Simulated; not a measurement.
# 1T-SiS2 under Hf2C(OH)2 MXene, AA: dipole of the cell against applied field, fitted and tested on a withheld row

System: 1T-SiS2 under Hf2C(OH)2 MXene, AA, 2 S, 1 Si, 2 H, 2 O, 2 Hf and 1 C in the cell. Cell as run: a = 3.280, b = 3.280, c = 29.753 Å, angles 90.0, 90.0, 120.0°, 10 atoms. From the study “Stack of 1T-SiS2 under Hf2C(OH)2 MXene, unshifted in a perpendicular field”.

Method: plane-wave DFT, PBE-D3(BJ), built-in PAW; response to a field along the normal, atoms held. The program's warnings: vacuum below Fermi and xc potential rough in thin density. There is no gap over 0.03 eV, with or without the field. The main runs have no spin polarisation; a magnetic state could lie lower and would change these results. Spin-orbit coupling is left out, which matters for the bands of elements this heavy.

Computed values, one withheld:

```tsv
applied field (V/Å)	dipole of the cell (e·Å)
-0.05	0.0822
0	0.1229
0.05	0.1634
0.1	?
0.2	0.2834
0.3	0.3620
```

**Question.** What dipole of the cell should the row at applied field = 0.1 V/Å hold? Fit a suitable law to the other rows.

**Law.** In a weak field the induced dipole is proportional to the field, so the points should lie on a straight line whose intercept is the permanent dipole. In symbols, p = c0 + c1 F, with dipole of the cell in e·Å.

**Fit.** Least squares on 5 rows: the means are 0.1 for F and 0.20278 for the value; the sums about the means are Sxx = 0.085 and Sxy = 0.06795. So c1 = Sxy/Sxx = 0.799412 and c0 = 0.20278 − c1 × 0.1 = 0.122839.

```tsv
applied field (V/Å)	computed	fit	computed − fit
-0.05	0.0822	0.08287	-0.00067
0	0.1229	0.12284	0.00006
0.05	0.1634	0.16281	0.00059
0.2	0.2834	0.28272	0.00068
0.3	0.3620	0.36266	-0.00066
```

The slope, 0.799 e Å²/V, is the response of the cell; times 14.40 eV Å it is a polarisability volume α of 11.5 Å³. Over the cell's area of 9.319 Å², 4πα/A = 15.5 Å, which in a slab model is d (1 − 1/ε).

**Prediction.** At applied field = 0.1 V/Å the law predicts 0.20278 e·Å. The computed value is 0.2036 e·Å, 0.00082 above the prediction (0.4 % of it). The row lies between fitted rows, so this is an interpolation. The miss is 1.4 times the rms residual of the fit, 0.00058.

Measured cost of this study's runs, whether or not they are used above (PBE-D3(BJ), Hf2SiH2CS2O2, 10 atoms, k-mesh 18×18×1, cutoff 420 eV), all on 4 threads of Arm Neoverse V2, shared host:

| run | runs | wall time |
| --- | --- | --- |
| SCF, bands and DOS | 2 | 49 to 73 s each |
| SCF and bands | 4 | 47 to 51 s each |

[Logs are printed without paths, hosts, clocks, repeated set-up lines and the standing remarks that a program may print on its own settings, such as how far it seeks lower states.]

[Hosts, paths, dates, database ids (printed as entryN), source tags and the programs' standing remarks are cut or masked in the printed files.]

[Maps of the electrostatic potential energy from the program leave out the sawtooth potential of an applied field or a dipole correction, so their vacuum need not be flat; planar profiles and work functions include it.]
